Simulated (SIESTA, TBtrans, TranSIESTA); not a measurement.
# Green-function transport: 11 atomic layers of AlAs(001), As-terminated, between Pd(100) leads (relaxed at zero bias, lead layers held), part 3 of 4

Which level of theory is enough for the transmission of 11 atomic layers of AlAs(001), As-terminated, between Pd(100) leads (relaxed at zero bias, lead layers held)? The current runs along the third cell vector; the first and last atoms are layers of the leads.

SIESTA 5.4.2, TranSIESTA 5.4.2 and TBtrans 5.4.2; PBE, numerical atomic orbitals (DZP), PseudoDojo norm-conserving files converted to PSML; other levels are named step by step (the session's first sound run).

So far. Step 4 (The junction at zero bias): The cycle met its tolerances with 286 electrons missing, so this case is not a sound solution and its transmission is not used. The charge balance is the check that shows it. Step 5 (The junction at zero bias, case periodic cell): Counted from each run's Fermi level, the end layer's on-site energies lie 0.012 eV from those of the bulk electrode, a small step on average.

In doubt: a PseudoDojo file used here is known to give poor structures and forces (steps 6, 7, 8), which bears on pressures, cells, forces and phonons.

## 6. Transmission at zero bias

This step: PBE, numerical atomic orbitals (DZP), PseudoDojo norm-conserving files converted to PSML; Hamiltonian of the periodic cell between leads' self-energies (TBtrans 5.4.2).

T(E) comes from the Green function of the saved Hamiltonian with both leads attached, energy by energy.

File TBT.fdf:

```
TS.Voltage 0 eV
TBT.HS DEV.TSHS
%block TBT.k
  14 0 0 0.0
  0 14 0 0.0
  0 0 1 0.0
%endblock TBT.k
%block TBT.Contour.line
  from -0.62 eV to 0.62 eV
  delta 0.04 eV
  method mid-rule
%endblock TBT.Contour.line
TBT.T.Bulk true
TBT.DOS.Gf true
TBT.T.Eig 0
TBT.Elecs.Eta 0.0001 eV
%include DEV.fdf
```

Launch:

```
> OMP_NUM_THREADS=1 mpirun -n 4 tbtrans TBT.fdf > periodic.tbt0.out
```

Output:

```text
[set-up: chosen lines alone; mixer, timer, moment and ruler lines and repeats of a warning are left out throughout]
                           *  WELCOME TO TBtrans  *
reinit: Reading from file TBT.fdf
reinit: System Label: DEV
tbt: Number of transport k-points = 100
tbt: Electronic temperature (reference)             =  300.0000 K
tbt: No applied bias
tbt:           >> Electrodes <<
tbt: >> Left
tbt:   Chemical shift                               =    0.000000 eV
tbt:   Electronic temperature                       =  300.000000 K
tbt:   Electrode self-energy imaginary Eta          =  0.1000E-03 eV
tbt: >> Right
tbt:   Chemical shift                               =    0.000000 eV
tbt:   Electronic temperature                       =  300.000000 K
tbt:   Electrode self-energy imaginary Eta          =  0.1000E-03 eV
ts:              >> TBtrans contour <<
 Left principal cell is perfect!
 Right principal cell is perfect!
Region (21): [A]-device
  [ 9 -- 29 ]
  [ 1 -- 8 ]
  [ 9 -- 14 ]
  [ 30 -- 37 ]
  [ 23 -- 29 ]
Region (4): [TRI] device region
tbt: [memory] sum of electrode and sparse: 16.098 MB
tbt: Estimated file size of DEV.TBT.nc: 7.933 MB
[...]
Currents (ensure entire Fermi function window):
Left -> Right, V [V] / I [A]:  0.00000     V /  0.00000     A
Left -> Right, V [V] / P [W]:  0.00000     V /  0.00000     W
```

Elapsed: 4.3 min, on 4 MPI ranks of Arm Neoverse V2, shared host; peak memory 0.24 GiB.

Numbers from this step:

- transmission at the Fermi level: 0.01288
- open channels of the lead: 3.163
- conductance: 0.01019 G₀
- conductance per area: 5.09e12 S/m²

One spin. Table of transmission by energy, zero at the Fermi level:

energy (eV), transmission and a bar from the least value:
```
   -0.600     0.0065 ###
   -0.560     0.0066 ###
   -0.520     0.0059 ##
   -0.480     0.0058 ##
   -0.440     0.0056 ##
   -0.400     0.0064 ###
   -0.360     0.0066 ###
   -0.320     0.0086 ######
   -0.280     0.0080 #####
   -0.240     0.0073 ####
   -0.200     0.0102 ########
   -0.160     0.0094 #######
   -0.120     0.0104 ########
   -0.080     0.0098 #######
   -0.040     0.0088 ######
    0.000     0.0129 ############
    0.040     0.0086 ######
    0.080     0.0080 #####
    0.120     0.0073 ####
    0.160     0.0264 ##############################
    0.200     0.0097 #######
    0.240     0.0062 ###
    0.280     0.0072 ####
    0.320     0.0065 ###
    0.360     0.0052 #
    0.400     0.0048 #
    0.440     0.0054 #
    0.480     0.0045 
    0.520     0.0044 
    0.560     0.0047 
    0.600     0.0054 #
```

At the mean Fermi level; k in fractions of b1, b2. Transmission by k, the first 40 of 100 rows:

| k1 | k2 | weight | t |
| --- | --- | --- | --- |
| -0.4286 | 0 | 0.0102 | 0.01236 |
| -0.3571 | 0 | 0.0102 | 0.008448 |
| -0.2857 | 0 | 0.0102 | 0.01383 |
| -0.2143 | 0 | 0.0102 | 2.01e-4 |
| -0.1429 | 0 | 0.0102 | 0.01317 |
| -0.07143 | 0 | 0.0102 | 0.06888 |
| 0 | 0 | 0.005102 | 0.05894 |
| 0.5 | 0 | 0.005102 | 0.01478 |
| -0.4286 | 0.07143 | 0.0102 | 0.01171 |
| -0.3571 | 0.07143 | 0.0102 | 0.01004 |
| -0.2857 | 0.07143 | 0.0102 | 0.03697 |
| -0.2143 | 0.07143 | 0.0102 | 0.01848 |
| -0.1429 | 0.07143 | 0.0102 | 0.05954 |
| -0.07143 | 0.07143 | 0.0102 | 0.08395 |
| 0 | 0.07143 | 0.0102 | 0.06075 |
| 0.07143 | 0.07143 | 0.0102 | 0.08395 |
| 0.1429 | 0.07143 | 0.0102 | 0.05954 |
| 0.2143 | 0.07143 | 0.0102 | 0.01848 |
| 0.2857 | 0.07143 | 0.0102 | 0.03697 |
| 0.3571 | 0.07143 | 0.0102 | 0.01004 |
| 0.4286 | 0.07143 | 0.0102 | 0.01171 |
| 0.5 | 0.07143 | 0.0102 | 0.01538 |
| -0.4286 | 0.1429 | 0.0102 | 1.34e-4 |
| -0.3571 | 0.1429 | 0.0102 | 6.18e-4 |
| -0.2857 | 0.1429 | 0.0102 | 0.001097 |
| -0.2143 | 0.1429 | 0.0102 | 0.004509 |
| -0.1429 | 0.1429 | 0.0102 | 0.007827 |
| -0.07143 | 0.1429 | 0.0102 | 0.02245 |
| 0 | 0.1429 | 0.0102 | 0.01374 |
| 0.07143 | 0.1429 | 0.0102 | 0.02245 |
| 0.1429 | 0.1429 | 0.0102 | 0.007827 |
| 0.2143 | 0.1429 | 0.0102 | 0.004509 |
| 0.2857 | 0.1429 | 0.0102 | 0.001097 |
| 0.3571 | 0.1429 | 0.0102 | 6.18e-4 |
| 0.4286 | 0.1429 | 0.0102 | 1.34e-4 |
| 0.5 | 0.1429 | 0.0102 | 0.001306 |
| -0.4286 | 0.2143 | 0.0102 | 7.00e-4 |
| -0.3571 | 0.2143 | 0.0102 | 1.96e-4 |
| -0.2857 | 0.2143 | 0.0102 | 0.001531 |
| -0.2143 | 0.2143 | 0.0102 | 0.002164 |

Mulliken DOS an atom, one spin over height of the atomic layer and energy from the Fermi level.

Ten even steps from '_' (0.01 states/eV) to '@' (2.12 states/eV), each cell a mean:
```
..______________________________
..______________________________
..______________________________
..______________________________
..______________________________
..____________________________..
....______________________......
::..______________________......
++++==..________________....::::
==--::..__________________..::--
==--..________________..::##++%%
++--..________________..::%%++@@
++--______________________--++##
**--______________________--**%%
##--______________________--**%%
**--______________________--++**
**==______________________++****
**--______________________--++++
**--______________________--++++
**--______________________--++++
++--______________________--++--
++--______________________--====
```
Columns: height of the atomic layer (Å) from 8.88 to 33.0 (not evenly spaced); rows upwards: energy from the Fermi level (eV) from -0.6 to 0.6.

One spin. The open channels of the lead by energy, zero at the Fermi level:

| energy (eV) | open channels of the lead |
| --- | --- |
| -0.600 | 4.65 |
| -0.560 | 4.42 |
| -0.480 | 4.57 |
| -0.440 | 4.55 |
| -0.360 | 4.65 |
| -0.320 | 4.73 |
| -0.240 | 4.61 |
| -0.200 | 4.65 |
| -0.160 | 4.95 |
| -0.080 | 4.26 |
| -0.040 | 3.65 |
| 0.000 | 3.16 |
| 0.040 | 2.69 |
| 0.080 | 2.27 |
| 0.160 | 1.98 |
| 0.200 | 1.68 |
| 0.240 | 1.47 |
| 0.320 | 1.19 |
| 0.360 | 1.19 |
| 0.440 | 1.31 |
| 0.480 | 1.31 |
| 0.560 | 1.29 |
| 0.600 | 1.29 |

One spin; device region. Table of density of states, device by energy, zero at the Fermi level; read off at these points:

| energy (eV) | density of states, device (states/eV) |
| --- | --- |
| -0.600 | 9.62 |
| -0.560 | 9.39 |
| -0.520 | 9.80 |
| -0.480 | 10.7 |
| -0.440 | 10.9 |
| -0.400 | 10.6 |
| -0.360 | 10.5 |
| -0.320 | 14.0 |
| -0.280 | 12.1 |
| -0.240 | 12.3 |
| -0.200 | 13.5 |
| -0.160 | 13.7 |
| -0.120 | 12.3 |
| -0.080 | 11.8 |
| -0.040 | 10.1 |
| 0.000 | 25.1 |
| 0.040 | 8.52 |
| 0.080 | 6.73 |
| 0.120 | 12.8 |
| 0.160 | 5.88 |
| 0.200 | 4.24 |
| 0.240 | 3.75 |
| 0.280 | 3.83 |
| 0.320 | 2.34 |
| 0.360 | 2.18 |
| 0.400 | 2.36 |
| 0.440 | 2.89 |
| 0.480 | 2.85 |
| 0.520 | 2.78 |
| 0.560 | 2.30 |
| 0.600 | 1.93 |

The conductance is 0.0102 G0. That is a thermal mean; T at the Fermi level itself gives 0.0129 G0, and T(E) is not smooth near it. By hand: With G0 = 2e²/h = 77.48 µS, G = 0.0102 × 77.48 µS = 0.790 µS, a resistance of 1.27 MΩ a cell. Per area that is a resistance of 0.197 Ω µm². The largest transmission lies at k = (0.50, 0.50), 0.41.

## 7. The junction at zero bias, case basis SZP, periodic cell

This step: PBE, numerical atomic orbitals (SZP), PseudoDojo norm-conserving files converted to PSML; periodic run of the junction (SIESTA 5.4.2).

Changed here: basis SZP, periodic cell. A smaller basis is cheaper as a rule and a larger one more complete; the conductance shows what that is worth. The electrode was run again at this level first.

File DEV.fdf:

```
SystemLabel DEV
NumberOfAtoms 37
NumberOfSpecies 3
%block ChemicalSpeciesLabel
  1 46 Pd
  2 33 As
  3 13 Al
%endblock ChemicalSpeciesLabel
LatticeConstant 1.0 Ang
%block LatticeVectors
  3.940000 0.000000 0.000000
  0.000000 3.940000 0.000000
  0.000000 0.000000 41.895242
%endblock LatticeVectors
AtomicCoordinatesFormat Ang
%block AtomicCoordinatesAndAtomicSpecies
  0.000000 0.000000 0.985000 1
  1.970000 1.970000 0.985000 1
  1.970000 0.000000 2.955000 1
  0.000000 1.970000 2.955000 1
  0.000000 0.000000 4.925000 1
  1.970000 1.970000 4.925000 1
  1.970000 0.000000 6.895000 1
  0.000000 1.970000 6.895000 1
  0.000000 0.000000 8.899337 1
  1.970000 1.970000 8.850899 1
  1.970000 0.000000 10.825568 1
  -0.000000 1.970000 10.942264 1
  -0.000000 0.000000 12.528782 2
  1.970000 0.000000 14.068133 3
  1.970000 1.970000 15.544721 2
  -0.000000 1.970000 17.024191 3
  -0.000000 0.000000 18.494667 2
  1.970000 -0.000000 19.962789 3
  1.970000 1.970000 21.431309 2
  0.000000 1.970000 22.901287 3
  -0.000000 -0.000000 24.380997 2
  1.970000 -0.000000 25.857329 3
  1.970000 1.970000 27.397782 2
  1.970000 -0.000000 29.101665 1
  -0.000000 1.970000 28.984035 1
  -0.000000 0.000000 31.075686 1
  1.970000 1.970000 31.026724 1
  1.970000 0.000000 33.021665 1
  -0.000000 1.970000 33.035964 1
  0.000000 0.000000 35.000242 1
  1.970000 1.970000 35.000242 1
  1.970000 0.000000 36.970242 1
  0.000000 1.970000 36.970242 1
  0.000000 0.000000 38.940242 1
  1.970000 1.970000 38.940242 1
  1.970000 0.000000 40.910242 1
  0.000000 1.970000 40.910242 1
%endblock AtomicCoordinatesAndAtomicSpecies
XC.Functional GGA
XC.Authors PBE
PAO.BasisSize SZP
PAO.EnergyShift 0.01 Ry
PAO.SplitNorm 0.15
Mesh.Cutoff 300 Ry
ElectronicTemperature 300 K
Spin non-polarized
MaxSCFIterations 200
SCF.MustConverge true
SCF.DM.Tolerance 0.0001
SCF.H.Tolerance 0.001 eV
SCF.Mixer.Method Pulay
SCF.Mixer.Weight 0.05
SCF.Mixer.History 10
WriteMullikenPop 1
%block kgrid.MonkhorstPack
  8 0 0 0.0
  0 8 0 0.0
  0 0 2 0.0
%endblock kgrid.MonkhorstPack
%block TS.Elecs
  Left
  Right
%endblock TS.Elecs
%block TS.Elec.Left
  HS ELEC.TSHS
  DM-init bulk
  chemical-potential Left
  semi-inf-direction -A3
  electrode-position 1
  bulk true
  Eta 0.0001 eV
  Out-of-core true
  tbt.Out-of-core false
%endblock TS.Elec.Left
%block TS.Elec.Right
  HS ELEC.TSHS
  DM-init bulk
  chemical-potential Right
  semi-inf-direction +A3
  electrode-position end -1
  bulk true
  Eta 0.0001 eV
  Out-of-core true
  tbt.Out-of-core false
%endblock TS.Elec.Right
%block TS.ChemPots
  Left
  Right
%endblock TS.ChemPots
%block TS.ChemPot.Left
  mu V/2
  contour.eq
    begin
      C-Left
      T-Left
    end
%endblock TS.ChemPot.Left
%block TS.Contour.C-Left
  part circle
  from -110.0 eV + V/2 to -10 kT + V/2
  points 40
  method g-legendre
%endblock TS.Contour.C-Left
%block TS.Contour.T-Left
  part tail
  from prev to inf
  points 10
  method g-fermi
%endblock TS.Contour.T-Left
%block TS.ChemPot.Right
  mu -V/2
  contour.eq
    begin
      C-Right
      T-Right
    end
%endblock TS.ChemPot.Right
%block TS.Contour.C-Right
  part circle
  from -110.0 eV - V/2 to -10 kT - V/2
  points 40
  method g-legendre
%endblock TS.Contour.C-Right
%block TS.Contour.T-Right
  part tail
  from prev to inf
  points 10
  method g-fermi
%endblock TS.Contour.T-Right
TS.Elecs.Neglect.Principal true
TS.Contours.Eq.Pole 2.5 eV
%block TS.Contours.nEq
  neq
%endblock TS.Contours.nEq
%block TS.Contour.nEq.neq
  part line
  from -|V|/2 - 5 kT to |V|/2 + 5 kT
  delta 0.02 eV
  method mid-rule
%endblock TS.Contour.nEq.neq
Diag.ParallelOverK true
SaveElectrostaticPotential true
DM.UseSaveDM true
SolutionMethod diagon
TS.HS.Save true
```

Launch:

```
> OMP_NUM_THREADS=1 mpirun -n 4 siesta DEV.fdf > szp.scf0.out
```

Output:

```text
[...]
initatomlists: Number of atoms, orbitals, and projectors:     37   467   666
siesta: k-grid: Number of k-points = 77
Attempting to read DM from file... Failed...
InitMesh: MESH = 48 x 48 x 450 = 1036800
[...]
iscf     Eharris(eV)        E_KS(eV)     FreeEng(eV)     dDmax    Ef(eV) dHmax(eV)
[...]
scf:   32  -113449.605152  -113449.605156  -113449.744217  0.000019 -5.176267  0.002765
   scf:   33  -113449.605152  -113449.605154  -113449.744217  0.000011 -5.176281  0.002293
   scf:   34  -113449.605151  -113449.605153  -113449.744217  0.000014 -5.176273  0.001144
   scf:   35  -113449.605150  -113449.605151  -113449.744217  0.000010 -5.176262  0.000463
[...]
SCF Convergence by DM+H criterion
max |DM_out - DM_in|         :     0.0000097862
max |H_out - H_in|      (eV) :     0.0004631718
SCF cycle converged after 35 iterations
siesta:         Total = -113449.605151
siesta:         Fermi =      -5.176262
Job completed
```

It took 5.6 min on 4 MPI ranks; peak memory 1.5 GiB.

Counted from each run's Fermi level, the end layer's on-site energies lie 0.020 eV from those of the bulk electrode, a small step on average. The largest force on an atom between the electrode layers is 0.54 eV/Å.

## 8. T(E) at 0 V

This step: PBE, numerical atomic orbitals (SZP), PseudoDojo norm-conserving files converted to PSML; Hamiltonian of the periodic cell between leads' self-energies (TBtrans 5.4.2).

TBT.fdf is that of step 6.

Launch:

```
> OMP_NUM_THREADS=1 mpirun -n 4 tbtrans TBT.fdf > szp.tbt0.out
```

Output:

```text
[set-up: chosen lines alone; mixer, timer, moment and ruler lines and repeats of a warning are left out throughout]
                           *  WELCOME TO TBtrans  *
reinit: Reading from file TBT.fdf
reinit: System Label: DEV
tbt: Number of transport k-points = 100
tbt: Electronic temperature (reference)             =  300.0000 K
tbt: No applied bias
tbt:           >> Electrodes <<
tbt: >> Left
tbt:   Chemical shift                               =    0.000000 eV
tbt:   Electronic temperature                       =  300.000000 K
[...]
tbt:   Electronic temperature                       =  300.000000 K
tbt:   Electrode self-energy imaginary Eta          =  0.1000E-03 eV
ts:              >> TBtrans contour <<
 Left principal cell is perfect!
 Right principal cell is perfect!
Region (21): [A]-device
  [ 9 -- 29 ]
  [ 1 -- 8 ]
  [ 9 -- 14 ]
  [ 30 -- 37 ]
  [ 23 -- 29 ]
Region (4): [TRI] device region
tbt: [memory] sum of electrode and sparse: 9.910 MB
tbt: Estimated file size of DEV.TBT.nc: 5.567 MB
[...]
Currents (ensure entire Fermi function window):
Left -> Right, V [V] / I [A]:  0.00000     V /  0.00000     A
Left -> Right, V [V] / P [W]:  0.00000     V /  0.00000     W
```

Elapsed: 87 s, on 4 MPI ranks; peak memory 0.21 GiB.

One spin. Transmission against energy, zero at the Fermi level:

| energy (eV) | transmission |
| --- | --- |
| -0.600 | 0.00707 |
| -0.560 | 0.00711 |
| -0.520 | 0.00667 |
| -0.480 | 0.00642 |
| -0.440 | 0.00588 |
| -0.400 | 0.00662 |
| -0.360 | 0.00690 |
| -0.320 | 0.00864 |
| -0.280 | 0.00834 |
| -0.240 | 0.00797 |
| -0.200 | 0.0102 |
| -0.160 | 0.00867 |
| -0.120 | 0.0109 |
| -0.080 | 0.0104 |
| -0.040 | 0.00988 |
| 0.000 | 0.0112 |
| 0.040 | 0.0102 |
| 0.080 | 0.00846 |
| 0.120 | 0.0141 |
| 0.160 | 0.00956 |
| 0.200 | 0.00538 |
| 0.240 | 0.00560 |
| 0.280 | 0.00653 |
| 0.320 | 0.00686 |
| 0.360 | 0.00533 |
| 0.400 | 0.00437 |
| 0.440 | 0.00413 |
| 0.480 | 0.00469 |
| 0.520 | 0.00368 |
| 0.560 | 0.00339 |
| 0.600 | 0.00352 |

The conductance is 0.0104 G0, 2.2 % over that of the case periodic cell. Per area that is a resistance of 0.192 Ω µm².

## 9. The junction at zero bias, case functional LDA, periodic cell

This step: LDA, numerical atomic orbitals (DZP), PseudoDojo norm-conserving files converted to PSML; periodic run of the junction (SIESTA 5.4.2).

Changed here: functional LDA, periodic cell. The functional moves the levels of the channel against the Fermi level. The electrode was run again at this level first.

Changes to DEV.fdf since step 7:

```diff
@@ -54,5 +54,5 @@
 %endblock AtomicCoordinatesAndAtomicSpecies
-XC.Functional GGA
-XC.Authors PBE
-PAO.BasisSize SZP
+XC.Functional LDA
+XC.Authors PW92
+PAO.BasisSize DZP
 PAO.EnergyShift 0.01 Ry
@@ -87,3 +87,3 @@
   Eta 0.0001 eV
-  Out-of-core true
+  Out-of-core false
   tbt.Out-of-core false
@@ -98,3 +98,3 @@
   Eta 0.0001 eV
-  Out-of-core true
+  Out-of-core false
   tbt.Out-of-core false
```

Launch:

```
> OMP_NUM_THREADS=1 mpirun -n 4 siesta DEV.fdf > lda.scf0.out
```

Output:

```text
[...]
initatomlists: Number of atoms, orbitals, and projectors:     37   667   666
siesta: k-grid: Number of k-points = 77
Attempting to read DM from file... Failed...
InitMesh: MESH = 48 x 48 x 450 = 1036800
[...]
iscf     Eharris(eV)        E_KS(eV)     FreeEng(eV)     dDmax    Ef(eV) dHmax(eV)
[...]
scf:   34  -113078.091736  -113078.091726  -113078.227653  0.000026 -5.080090  0.003600
   scf:   35  -113078.091737  -113078.091732  -113078.227654  0.000051 -5.080044  0.002705
   scf:   36  -113078.091745  -113078.091738  -113078.227654  0.000022 -5.080045  0.001129
   scf:   37  -113078.091738  -113078.091738  -113078.227654  0.000007 -5.080042  0.000368
[...]
SCF Convergence by DM+H criterion
max |DM_out - DM_in|         :     0.0000072304
max |H_out - H_in|      (eV) :     0.0003677807
SCF cycle converged after 37 iterations
siesta:         Total = -113078.091738
siesta:         Fermi =      -5.080042
Job completed
```

Wall time 14 min (4 MPI ranks); peak memory 1.7 GiB.

Counted from each run's Fermi level, the end layer's on-site energies lie 0.012 eV from those of the bulk electrode, a small step on average. The largest force on an atom between the electrode layers is 0.55 eV/Å.

## 10. Transmission at zero bias

This step: LDA, numerical atomic orbitals (DZP), PseudoDojo norm-conserving files converted to PSML; Hamiltonian of the periodic cell between leads' self-energies (TBtrans 5.4.2).

TBT.fdf is that of step 8.

Launch:

```
> OMP_NUM_THREADS=1 mpirun -n 4 tbtrans TBT.fdf > lda.tbt0.out
```

Output:

```text
[set-up: chosen lines alone; mixer, timer, moment and ruler lines and repeats of a warning are left out throughout]
                           *  WELCOME TO TBtrans  *
reinit: Reading from file TBT.fdf
reinit: System Label: DEV
tbt: Number of transport k-points = 100
tbt: Electronic temperature (reference)             =  300.0000 K
tbt: No applied bias
tbt:           >> Electrodes <<
tbt: >> Left
tbt:   Chemical shift                               =    0.000000 eV
tbt:   Electronic temperature                       =  300.000000 K
[...]
tbt:   Electronic temperature                       =  300.000000 K
tbt:   Electrode self-energy imaginary Eta          =  0.1000E-03 eV
ts:              >> TBtrans contour <<
 Left principal cell is perfect!
 Right principal cell is perfect!
Region (21): [A]-device
  [ 9 -- 29 ]
  [ 1 -- 8 ]
  [ 9 -- 14 ]
  [ 30 -- 37 ]
  [ 23 -- 29 ]
Region (4): [TRI] device region
tbt: [memory] sum of electrode and sparse: 15.651 MB
tbt: Estimated file size of DEV.TBT.nc: 7.933 MB
[...]
Currents (ensure entire Fermi function window):
Left -> Right, V [V] / I [A]:  0.00000     V /  0.00000     A
Left -> Right, V [V] / P [W]:  0.00000     V /  0.00000     W
```

Run time: 4.2 min. Hardware: 4 MPI ranks; peak memory 0.24 GiB.

One spin. The transmission by energy, zero at the Fermi level:

| energy (eV) | transmission |
| --- | --- |
| -0.600 | 0.00734 |
| -0.560 | 0.00760 |
| -0.520 | 0.00661 |
| -0.480 | 0.00674 |
| -0.440 | 0.00655 |
| -0.400 | 0.00745 |
| -0.360 | 0.00781 |
| -0.320 | 0.0103 |
| -0.280 | 0.00974 |
| -0.240 | 0.00885 |
| -0.200 | 0.0118 |
| -0.160 | 0.0115 |
| -0.120 | 0.0113 |
| -0.080 | 0.0104 |
| -0.040 | 0.0106 |
| 0.000 | 0.0130 |
| 0.040 | 0.00997 |
| 0.080 | 0.00990 |
| 0.120 | 0.00953 |
| 0.160 | 0.0212 |
| 0.200 | 0.0130 |
| 0.240 | 0.00775 |
| 0.280 | 0.00904 |
| 0.320 | 0.00770 |
| 0.360 | 0.00633 |
| 0.400 | 0.00628 |
| 0.440 | 0.00667 |
| 0.480 | 0.00604 |
| 0.520 | 0.00619 |
| 0.560 | 0.00659 |
| 0.600 | 0.00750 |

The conductance is 0.0112 G0, 10 % over that of the case periodic cell. That is a thermal mean; T at the Fermi level itself gives 0.0130 G0, and T(E) is not smooth near it. Per area that is a resistance of 0.179 Ω µm².

(Part 3 of 4 ends here.)

[Logs are printed without paths, hosts, clocks, repeated set-up lines and the standing remarks that a program may print on its own settings, such as how far it seeks lower states.]

[Hosts, paths, dates, database ids (printed as entryN), source tags and the programs' standing remarks are cut or masked in the printed files.]

[The hand estimate by Mott's formula is printed only where it lies within 25 % of the full integral.]
